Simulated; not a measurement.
## Slab bands of 1 layer of Tl on Cu(111)

Aim: the slab bands of 1 layer of Tl on Cu(111), with their weight on the outer layers.

Method: plane-wave DFT, LDA, built-in PAW, in the first sound run; inputs show where later runs differ.

## Step 1: Starting point

The cell holds 9 atoms: 8 Cu and 1 Tl. Its edges and angles: a = 2.553 Å, b = 2.553 Å, c = 34.674 Å, α = 90.0°, β = 90.0°, γ = 60.0°. Vacuum lies along c.

## Step 2: Relaxation

The structure is relaxed first, because levels and dipoles at a surface follow the positions of the outer atoms.

input.yaml reads:

```yaml
crystal:
  lattice:
    - [2.5526554801, 0.0, 0.0]
    - [1.27632774, 2.2106644929, 0.0]
    - [0.0, 0.0, 34.6738757742]
  atoms:
    - { symbol: Cu, position: [0.3333333333, 0.3333333333, 0.2595614075] }
    - { symbol: Cu, position: [0.6666666667, 0.6666666667, 0.3196710556] }
    - { symbol: Cu, position: [0.0, 0.0, 0.3797807038] }
    - { symbol: Cu, position: [0.3333333333, 0.3333333333, 0.4398903519] }
    - { symbol: Cu, position: [0.6666666667, 0.6666666667, 0.5] }
    - { symbol: Cu, position: [0.0, 0.0, 0.5601096481] }
    - { symbol: Cu, position: [0.3333333333, 0.3333333333, 0.6202192962] }
    - { symbol: Cu, position: [0.6666666667, 0.6666666667, 0.6803289444] }
    - { symbol: Tl, position: [0.0, 0.0, 0.7404385925] }
kpoints:
  mp_grid: { grid: [18, 18, 1] }
hamiltonian:
  xc: lda
scf:
  occupations: { method: fermi_dirac, width: 0.1 }
  convergence: { dr2_threshold: 1.0e-08 }
efield:
  axis: 3
  dipole_correction: true
  ramp_position: 0.97
  ramp_width: 0.06
relax:
  f_tol: 0.01
  max_steps: 60
  constraints: [{ sites: [2, 3, 4, 5] }]
output:
  write_potential: true
  write_density: true
  volumetric_format: npy
```

On the command line:

```console
> dft run input.yaml --threads 4 --pin off --max-ram 12288MiB --backend cpu --events-out ev --progress --plain --runs-dir out
```

Numbers of over 12 decimals in the logs are rounded to 6 here.

The program printed:

```text
Engine: dft, x86_64-unknown-linux-gnu
Pseudopotentials: kind: paw
Pseudopotential: Cu, paw, valence charge 19, recommended cutoff 420 eV (normal), Cu.paw
Pseudopotential: Tl, paw, valence charge 13, recommended cutoff 420 eV (normal), Tl.paw
Functional definition: SPW92
  exchange = slater_x
  correlation = pw_c
Crystal: 9 atoms, lattice volume = 195.667 Å³
Basis set: ecut = 420 eV, 3901 PW (Γ)
Bands: 99, of which v1, the nominal top of the filled ones, is band 83 counted from 1 (82 counted from 0)
Symmetry: 6 space group operations
Space group: P3m1 (ITA 156), of the structure as read, at distance tolerance 5.8e-5 Å
k-points: 37 of 324 (time reversal used)
Non-local potential: Cu, projectors of the file, l = 0: 3, l = 1: 2, l = 2: 3, l = 3: 1
Non-local potential: Tl, projectors of the file, l = 0: 2, l = 1: 2, l = 2: 2, l = 3: 1
PAW form: soft (Blöchl's): semilocal exchange-correlation on the pseudo side does not see the compensation charge
PAW frozen core: Cu, regenerated for the run's functional, and the local potential with it (the file was generated under x = pbe(κ = 0.804, μ = 0.219515), c = pbe(β = 0.066725))
PAW frozen core: Tl, regenerated for the run's functional, and the local potential with it (the file was generated under x = pbe(κ = 0.804, μ = 0.219515), c = pbe(β = 0.066725))
PAW one-centre angular grid: Cu, 590 points (default); XC on 64 Gauss nodes
PAW one-centre angular grid: Tl, 590 points (default); XC on 64 Gauss nodes
Initial density: superposition of atomic densities (neutral atoms: chi_scale 0, normalization atom), corrected by the library's trained network
Initial wavefunctions: pseudopotential atomic-orbital guess
Functional: x = slater, c = lda
SCF iter   1: F=—  HF=-63588.639607 eV  |F-HF|=—  |Δ(HF+E_count)|=         —  Δρ=2.58e-2  dr2=2.48e1  ethr=1.77e-3  p=0.095 e·Å  D=8.74e-2 V/Å  ΔV_dip=-3.03 eV  dr2_dipole=1.89e1  V_vac-E_F(+/−)=2.30/5.33 eV  ⟨swp⟩=7.8  Hψ=16058  notcnv=0  defer=140
efield: sawtooth ramp at fractional position 0.9700 (set: `efield.ramp_position`, or a place that a band, a saddle search or an elastic batch's reference lends), width 0.0600; the density the first Hamiltonian is built on has a dipole p = 0.095 e·Å; the dipole correction subtracts the counter field D = 8.74e-2 V/Å, which shifts the + side's vacuum level by -3.03 eV against the − side's; the planar-averaged density in the ramp window peaks in size at 4.6e-5 e/Å³
preconditioner: auto → LDOS  [metal: Δε(μ)=0.015 eV  Ē_g=9.832 eV  σ=0.100 eV  W_gap=0.04  n_scr=28 (ndim 8)  ℏωp=26.7 eV  f_vac=0.432  D(μ)=2.86/eV (n_scr^D=16)  β→1.0]
SCF iter   2: F=—  HF=-63588.794973 eV  |F-HF|=—  |Δ(HF+E_count)|=   1.55e-1  Δρ=4.43e-2  dr2=2.07e0  ethr=1.77e-3  p=0.057 e·Å  D=5.31e-2 V/Å  ΔV_dip=-1.84 eV  dr2_dipole=2.83e-3  V_vac-E_F(+/−)=3.50/5.34 eV  ⟨swp⟩=2.7  Hψ=6324  notcnv=0  defer=229
SCF iter   3: F=—  HF=-63588.310322 eV  |F-HF|=—  |Δ(HF+E_count)|=   4.85e-1  Δρ=1.65e-2  dr2=3.60e-1  ethr=1.26e-3  p=0.055 e·Å  D=5.05e-2 V/Å  ΔV_dip=-1.75 eV  dr2_dipole=4.67e-2  V_vac-E_F(+/−)=3.47/5.22 eV  ⟨swp⟩=2.2  Hψ=5829  notcnv=0  defer=239
SCF iter   4: F=—  HF=-63588.232247 eV  |F-HF|=—  |Δ(HF+E_count)|=   7.81e-2  Δρ=2.94e-3  dr2=1.30e-2  ethr=2.18e-4  p=0.051 e·Å  D=4.69e-2 V/Å  ΔV_dip=-1.63 eV  dr2_dipole=1.62e-3  V_vac-E_F(+/−)=3.51/5.14 eV  ⟨swp⟩=2.0  Hψ=5345  notcnv=0  defer=239
SCF iter   5: F=—  HF=-63588.229936 eV  |F-HF|=—  |Δ(HF+E_count)|=   2.31e-3  Δρ=9.48e-4  dr2=3.13e-3  ethr=7.86e-6  p=0.050 e·Å  D=4.59e-2 V/Å  ΔV_dip=-1.59 eV  dr2_dipole=8.52e-4  V_vac-E_F(+/−)=3.54/5.13 eV  ⟨swp⟩=3.1  Hψ=7595  notcnv=0  defer=239
SCF iter   6: F=—  HF=-63588.230026 eV  |F-HF|=—  |Δ(HF+E_count)|=   8.95e-5  Δρ=2.51e-4  dr2=2.52e-4  ethr=1.90e-6  p=0.049 e·Å  D=4.54e-2 V/Å  ΔV_dip=-1.57 eV  dr2_dipole=9.12e-7  V_vac-E_F(+/−)=3.56/5.14 eV  ⟨swp⟩=2.0  Hψ=4521  notcnv=0  defer=238
SCF iter   7: F=—  HF=-63588.230253 eV  |F-HF|=—  |Δ(HF+E_count)|=   2.28e-4  Δρ=1.81e-4  dr2=5.22e-5  ethr=1.53e-7  p=0.049 e·Å  D=4.51e-2 V/Å  ΔV_dip=-1.56 eV  dr2_dipole=3.04e-7  V_vac-E_F(+/−)=3.59/5.15 eV  ⟨swp⟩=2.1  Hψ=5367  notcnv=0  defer=238
SCF iter   8: F=—  HF=-63588.230269 eV  |F-HF|=—  |Δ(HF+E_count)|=   1.53e-5  Δρ=6.28e-5  dr2=6.53e-6  ethr=3.16e-8  p=0.049 e·Å  D=4.50e-2 V/Å  ΔV_dip=-1.56 eV  dr2_dipole=4.68e-7  V_vac-E_F(+/−)=3.59/5.15 eV  ⟨swp⟩=2.1  Hψ=5004  notcnv=0  defer=238
SCF iter   9: F=—  HF=-63588.230222 eV  |F-HF|=—  |Δ(HF+E_count)|=   4.70e-5  Δρ=2.57e-5  dr2=1.78e-6  ethr=3.96e-9  p=0.049 e·Å  D=4.50e-2 V/Å  ΔV_dip=-1.56 eV  dr2_dipole=6.03e-7  V_vac-E_F(+/−)=3.60/5.16 eV  ⟨swp⟩=3.2  Hψ=7257  notcnv=0  defer=239
SCF iter  10: F=—  HF=-63588.230222 eV  |F-HF|=—  |Δ(HF+E_count)|=   4.78e-7  Δρ=1.26e-5  dr2=3.22e-7  ethr=1.08e-9  p=0.049 e·Å  D=4.50e-2 V/Å  ΔV_dip=-1.56 eV  dr2_dipole=2.45e-8  V_vac-E_F(+/−)=3.60/5.16 eV  ⟨swp⟩=2.3  Hψ=4904  notcnv=0  defer=239
SCF iter  11: F=—  HF=-63588.230222 eV  |F-HF|=—  |Δ(HF+E_count)|=   1.74e-8  Δρ=6.97e-6  dr2=8.44e-8  ethr=1.95e-10  p=0.049 e·Å  D=4.50e-2 V/Å  ΔV_dip=-1.56 eV  dr2_dipole=2.23e-8  V_vac-E_F(+/−)=3.60/5.16 eV  ⟨swp⟩=2.1  Hψ=5219  notcnv=0  defer=239
SCF iter  12: F=-63588.230222 eV  HF=-63588.230222 eV  |F-HF|=1.26e-7  |Δ(HF+E_count)|=   2.67e-8  Δρ=1.96e-6  dr2=5.55e-9  ethr=6.06e-12  p=0.049 e·Å  D=4.50e-2 V/Å  ΔV_dip=-1.56 eV  dr2_dipole=1.01e-10  V_vac-E_F(+/−)=3.60/5.16 eV  ⟨swp⟩=8.7  Hψ=27905  notcnv=0
SCF 1 converged in 12 iterations: F = -63588.230222 eV  dr2 = 5.55e-9
  greatest PAW one-centre occupation: 1.000 electrons in one spin orbital (limit 2), on the Cu atom at site 0 (counted from 0), in its partial waves of l = 0
relax step   1: F+E_penalty+E_count = -63588.23022221 eV  Δ(F+E_penalty+E_count) = +0.000e0 eV  max|allowed force component| = 2.839e0 eV/Å  Δτ_max = 0.0000 Å  (12 SCF iters, accepted)
Initial density: handed on by an earlier stage of this run
Initial wavefunctions: those handed on with the density
iter 1 solved again at ethr=7.16e-5 eV; its pass at ethr=3.10e-3 eV (dr2=1.18e-1 eV) is discarded
SCF iter   1: F=—  HF=-63588.726199 eV  |F-HF|=—  |Δ(HF+E_count)|=         —  Δρ=1.05e-2  dr2=1.21e-1  ethr=7.16e-5  p=0.049 e·Å  D=4.50e-2 V/Å  ΔV_dip=-1.56 eV  dr2_dipole=1.70e-2  V_vac-E_F(+/−)=3.59/5.15 eV  ⟨swp⟩=1.9  Hψ=16306  notcnv=0  defer=191
[...]
SCF iter  11: F=—  HF=-63588.796645 eV  |F-HF|=—  |Δ(HF+E_count)|=   4.10e-7  Δρ=5.59e-6  dr2=4.08e-8  ethr=1.07e-10  p=0.052 e·Å  D=4.77e-2 V/Å  ΔV_dip=-1.65 eV  dr2_dipole=2.70e-9  V_vac-E_F(+/−)=3.44/5.10 eV  ⟨swp⟩=2.0  Hψ=5077  notcnv=0  defer=221
SCF iter  12: F=-63588.796645 eV  HF=-63588.796645 eV  |F-HF|=1.62e-9  |Δ(HF+E_count)|=   6.92e-9  Δρ=1.83e-6  dr2=5.83e-9  ethr=6.06e-12  p=0.052 e·Å  D=4.77e-2 V/Å  ΔV_dip=-1.65 eV  dr2_dipole=5.32e-10  V_vac-E_F(+/−)=3.44/5.10 eV  ⟨swp⟩=10.0  Hψ=26119  notcnv=0
SCF 3 converged in 12 iterations: F = -63588.796645 eV  dr2 = 5.83e-9
relax step   3: F+E_penalty+E_count = -63588.79664548 eV  Δ(F+E_penalty+E_count) = -1.059e-1 eV  max|allowed force component| = 5.568e-2 eV/Å  Δτ_max = 0.1299 Å  (12 SCF iters, accepted)
SCF iter   1: F=—  HF=-63588.797208 eV  |F-HF|=—  |Δ(HF+E_count)|=         —  Δρ=5.08e-4  dr2=2.34e-4  ethr=1.34e-5  p=0.052 e·Å  D=4.77e-2 V/Å  ΔV_dip=-1.65 eV  dr2_dipole=1.10e-6  V_vac-E_F(+/−)=3.44/5.10 eV  ⟨swp⟩=3.5  Hψ=8840  notcnv=0  defer=221
efield: sawtooth ramp at fractional position 0.9700 (set: `efield.ramp_position`, or a place that a band, a saddle search or an elastic batch's reference lends), width 0.0600; the density the first Hamiltonian is built on has a dipole p = 0.052 e·Å; the dipole correction subtracts the counter field D = 4.77e-2 V/Å, which shifts the + side's vacuum level by -1.65 eV against the − side's; the planar-averaged density in the ramp window peaks in size at 2.1e-5 e/Å³
preconditioner: auto → LDOS  [metal: Δε(μ)=0.046 eV  Ē_g=10.041 eV  σ=0.100 eV  W_gap=0.11  n_scr=28 (ndim 8)  ℏωp=26.7 eV  f_vac=0.429  D(μ)=2.58/eV (n_scr^D=16)  β→1.0]
SCF iter   2: F=—  HF=-63588.797176 eV  |F-HF|=—  |Δ(HF+E_count)|=   3.14e-5  Δρ=3.25e-4  dr2=2.28e-4  ethr=1.42e-7  p=0.051 e·Å  D=4.75e-2 V/Å  ΔV_dip=-1.65 eV  dr2_dipole=3.97e-5  V_vac-E_F(+/−)=3.45/5.09 eV  ⟨swp⟩=2.3  Hψ=7332  notcnv=0  defer=221
SCF iter   3: F=—  HF=-63588.797200 eV  |F-HF|=—  |Δ(HF+E_count)|=   2.38e-5  Δρ=4.31e-4  dr2=2.39e-4  ethr=1.38e-7  p=0.052 e·Å  D=4.77e-2 V/Å  ΔV_dip=-1.65 eV  dr2_dipole=1.79e-5  V_vac-E_F(+/−)=3.44/5.10 eV  ⟨swp⟩=2.1  Hψ=6509  notcnv=0  defer=221
SCF iter   4: F=—  HF=-63588.797149 eV  |F-HF|=—  |Δ(HF+E_count)|=   5.10e-5  Δρ=6.27e-5  dr2=8.41e-6  ethr=1.38e-7  p=0.052 e·Å  D=4.77e-2 V/Å  ΔV_dip=-1.65 eV  dr2_dipole=2.81e-6  V_vac-E_F(+/−)=3.44/5.10 eV  ⟨swp⟩=2.0  Hψ=6131  notcnv=0  defer=221
SCF iter   5: F=—  HF=-63588.797098 eV  |F-HF|=—  |Δ(HF+E_count)|=   5.07e-5  Δρ=7.75e-5  dr2=7.22e-6  ethr=5.10e-9  p=0.052 e·Å  D=4.77e-2 V/Å  ΔV_dip=-1.65 eV  dr2_dipole=5.99e-9  V_vac-E_F(+/−)=3.44/5.10 eV  ⟨swp⟩=3.0  Hψ=7712  notcnv=0  defer=221
SCF iter   6: F=—  HF=-63588.797097 eV  |F-HF|=—  |Δ(HF+E_count)|=   1.64e-6  Δρ=1.27e-5  dr2=2.58e-7  ethr=4.37e-9  p=0.052 e·Å  D=4.77e-2 V/Å  ΔV_dip=-1.65 eV  dr2_dipole=2.72e-8  V_vac-E_F(+/−)=3.44/5.10 eV  ⟨swp⟩=2.0  Hψ=5975  notcnv=0  defer=221
SCF iter   7: F=—  HF=-63588.797097 eV  |F-HF|=—  |Δ(HF+E_count)|=   3.77e-8  Δρ=3.41e-6  dr2=3.72e-8  ethr=1.57e-10  p=0.052 e·Å  D=4.77e-2 V/Å  ΔV_dip=-1.65 eV  dr2_dipole=8.86e-10  V_vac-E_F(+/−)=3.44/5.10 eV  ⟨swp⟩=2.3  Hψ=6631  notcnv=0  defer=221
SCF iter   8: F=—  HF=-63588.797097 eV  |F-HF|=—  |Δ(HF+E_count)|=   9.04e-9  Δρ=3.43e-6  dr2=2.24e-8  ethr=6.06e-12  p=0.052 e·Å  D=4.77e-2 V/Å  ΔV_dip=-1.65 eV  dr2_dipole=9.28e-11  V_vac-E_F(+/−)=3.44/5.10 eV  ⟨swp⟩=10.1  Hψ=26156  notcnv=0
SCF iter   9: F=-63588.797097 eV  HF=-63588.797097 eV  |F-HF|=6.88e-9  |Δ(HF+E_count)|=  6.55e-10  Δρ=1.85e-6  dr2=6.59e-9  ethr=6.06e-12  p=0.052 e·Å  D=4.77e-2 V/Å  ΔV_dip=-1.65 eV  dr2_dipole=3.60e-10  V_vac-E_F(+/−)=3.44/5.10 eV  ⟨swp⟩=7.8  Hψ=25203  notcnv=0
SCF 4 converged in 9 iterations: F = -63588.797097 eV  dr2 = 6.59e-9
relax step   4: F+E_penalty+E_count = -63588.79709672 eV  Δ(F+E_penalty+E_count) = -4.512e-4 eV  max|allowed force component| = 4.154e-3 eV/Å  Δτ_max = 0.0198 Å  (9 SCF iters, accepted)
NSCF: frozen V_eff on 37 k-points
the band table was solved once a step of the walk had ended and its energy, with any forces and stress, was formed, with the checks that follow a solve (18102 applications of the Hamiltonian). They found nothing against the state; the energy, forces and stress were not computed again (output.eigenvalues in the input reference)
WARN: The output density's exchange-correlation potential varies sharply where the density is thin. Do not read a vacuum level from v_tot or v_xc, or from such a field of the output density. On a cell that repeats whose density bears no net charge and no dipole along the vacuum's axis use v_es (v_loc + v_h of the components); under efield.dipole_correction with no amplitude use v_es + v_field, which holds any externa [...]
SCF converged after 9 iterations
Free energy (F): -63588.797097 eV
Harris-Foulkes:  -63588.797097 eV  (|F-HF|=6.88e-9)
Internal energy: -63588.711059 eV  (E = F + TS)
E sigma→0 (E₀):  -63588.754078 eV
Entropy (-TS):   -0.086037 eV (-9.560 meV/atom)
Fermi energy:    7.872977 eV
Dipole field:    D = 0.047717 V/Å  (p = 0.051598 e·Å, saw-weighted, corrected)
Work function:   Φ+ = 3.4417 eV   Φ− = 5.0962 eV
Levels:          The Fermi level and band energies are counted from a zero that moves with the ramp; work functions are not
--- Per-component energies (eV) ---
  E_band       = -4264.385653
  E_kinetic    = 2752.277076
  E_local      = -619331.814339  (includes V_loc(G=0)·N_el)
  E_nonlocal   = 3477.321696
  E_hartree    = 306902.974298
  E_xc         = -946.882086
  E_vxc        = -1074.213524  (∫ρ·V_xc dr)
  E_paw        = -22617.320411  (= ΣΔE_a)
  E_vpaw       = -3896.075749  (= ΣTr[D̂ρ^β])
  E_aug_tail   = 0.001668  (compensation charges beyond the density's cutoff)
  E_efield     = 0.001231  (sawtooth field / dipole correction)
  E_vefield    = 2.175344  (∫n·V_field dr)
  E_ewald      = 266171.274089
  E_core_change = 3.455720  (= ΣΔE_core)
  E_smearing   = -0.086037  (= −TS)
  E_closure    = 0.000000  (closes the sum)
  Σ components = -63588.797097   (vs F -63588.797097, Δ=0.00e0)
--- Forces (eV/Å), atoms counted from 1 ---
  atom   1  Cu     0.00000000    -0.00000000     0.00349409
  atom   2  Cu     0.00000000    -0.00000000    -0.00095342
  atom   3  Cu     0.00000000    -0.00000000     0.40989091
  atom   4  Cu    -0.00000000     0.00000000     0.00907532
  atom   5  Cu    -0.00000000    -0.00000000    -0.02052127
  atom   6  Cu    -0.00000000     0.00000000    -0.39938734
  atom   7  Cu    -0.00000000    -0.00000000     0.00366769
  atom   8  Cu    -0.00000000     0.00000000    -0.00143447
  atom   9  Tl     0.00000000    -0.00000000    -0.00415409
  max |Σ_I F_I| component: 3.23e-4 eV/Å
--- Band table (eV; the first three rows and the last of 37) ---
  k-point 0: bands = [... 79 lower, 5.9679, 5.9679, 6.0719, 6.1350, 6.1350, 6.2475, 6.2475, 7.4298, ... 12 higher]
  k-point 1: bands = [... 79 lower, 5.8575, 5.9713, 6.0500, 6.1380, 6.1999, 6.2501, 6.6704, 7.7122, ... 12 higher]
  k-point 2: bands = [... 79 lower, 5.8452, 5.9799, 6.1192, 6.1463, 6.2574, 6.5547, 7.2704, 8.3300, ... 12 higher]
  k-point 36: bands = [... 79 lower, 8.8748, 11.0319, 11.0450, 11.0546, 11.1938, 11.2027, 11.2122, 11.4693, ... 12 higher]
--- Relaxed structure (4 steps of the walk, 4 accepted, 0 SCFs on fresh bases) ---
  F+E_penalty+E_count = -63588.79709672 eV   max|allowed force component| = 4.154e-3 eV/Å
  atoms:
    - { symbol: Cu, position: [0.333333, 0.333333, 0.266058] }
    - { symbol: Cu, position: [0.666667, 0.666667, 0.322683] }
    - { symbol: Cu, position: [0.0, 0.0, 0.379781] }
    - { symbol: Cu, position: [0.333333, 0.333333, 0.4398903519] }
    - { symbol: Cu, position: [0.666667, 0.666667, 0.5] }
    - { symbol: Cu, position: [0.0, 0.0, 0.560110] }
    - { symbol: Cu, position: [0.333333, 0.333333, 0.617349] }
    - { symbol: Cu, position: [0.666667, 0.666667, 0.674691] }
    - { symbol: Tl, position: [8.533936373208683e-18, -4.2669681866042235e-18, 0.748927] }
```

Wall time 81 s (4 threads of Intel Xeon Platinum 8375C at 2.90GHz (Ice Lake), shared host); peak memory 1 GiB.

The steps of the relaxation:

```csv
step,energy less that of the first step (eV),largest force component (eV/Å)
1,0.0000,2.8392
2,-0.4606,0.9566
3,-0.5664,0.0557
4,-0.5669,0.0042
```

Forces are held to the 6 operations that the run works with; a distortion that breaks them can't arise in this run.

The atoms that moved most (Å):

```csv
atom,dx,dy,dz,length
Tl9,0.000,0.000,0.294,0.294
Cu1,0.000,0.000,0.225,0.225
Cu8,0.000,0.000,-0.195,0.195
Cu2,0.000,0.000,0.104,0.104
Cu7,0.000,0.000,-0.100,0.100
```

The relaxed structure:

```cif
data_structure
_symmetry_space_group_name_H-M 'P 1'
_symmetry_Int_Tables_number 1
_cell_length_a 2.5527
_cell_length_b 2.5527
_cell_length_c 34.6739
_cell_angle_alpha 90.000
_cell_angle_beta 90.000
_cell_angle_gamma 60.000
_cell_volume 195.67
loop_
_atom_site_label
_atom_site_type_symbol
_atom_site_fract_x
_atom_site_fract_y
_atom_site_fract_z
_atom_site_occupancy
Cu1 Cu 0.33333 0.33333 0.26606 1
Cu2 Cu 0.66667 0.66667 0.32268 1
Cu3 Cu 0.00000 0.00000 0.37978 1
Cu4 Cu 0.33333 0.33333 0.43989 1
Cu5 Cu 0.66667 0.66667 0.50000 1
Cu6 Cu 0.00000 0.00000 0.56011 1
Cu7 Cu 0.33333 0.33333 0.61735 1
Cu8 Cu 0.66667 0.66667 0.67469 1
Tl9 Tl 0.00000 0.00000 0.74893 1
```

This step gave:

```
energy at zero smearing        : -63588.7541 eV
work function, upper face      : 3.442 eV
work function, lower face      : 5.096 eV
dipole along the normal        : 0.05160 e·Å
step between the vacuum levels : -1.655 eV
```

The relaxation took 4 steps and lowered the energy by 0.57 eV; the largest force on the free atoms ends at 0.0042 eV/Å.

The work function of the upper face is 3.44 eV.

(Part 1 of 3 ends here.)

[Logs are printed without paths, hosts, clocks, repeated set-up lines and the standing remarks that a program may print on its own settings, such as how far it seeks lower states.]

[Hosts, paths, dates, database ids (printed as entryN), source tags and the programs' standing remarks are cut or masked in the printed files.]

[Maps of the electrostatic potential energy from the program leave out the sawtooth potential of an applied field or a dipole correction, so their vacuum need not be flat; planar profiles and work functions include it.]
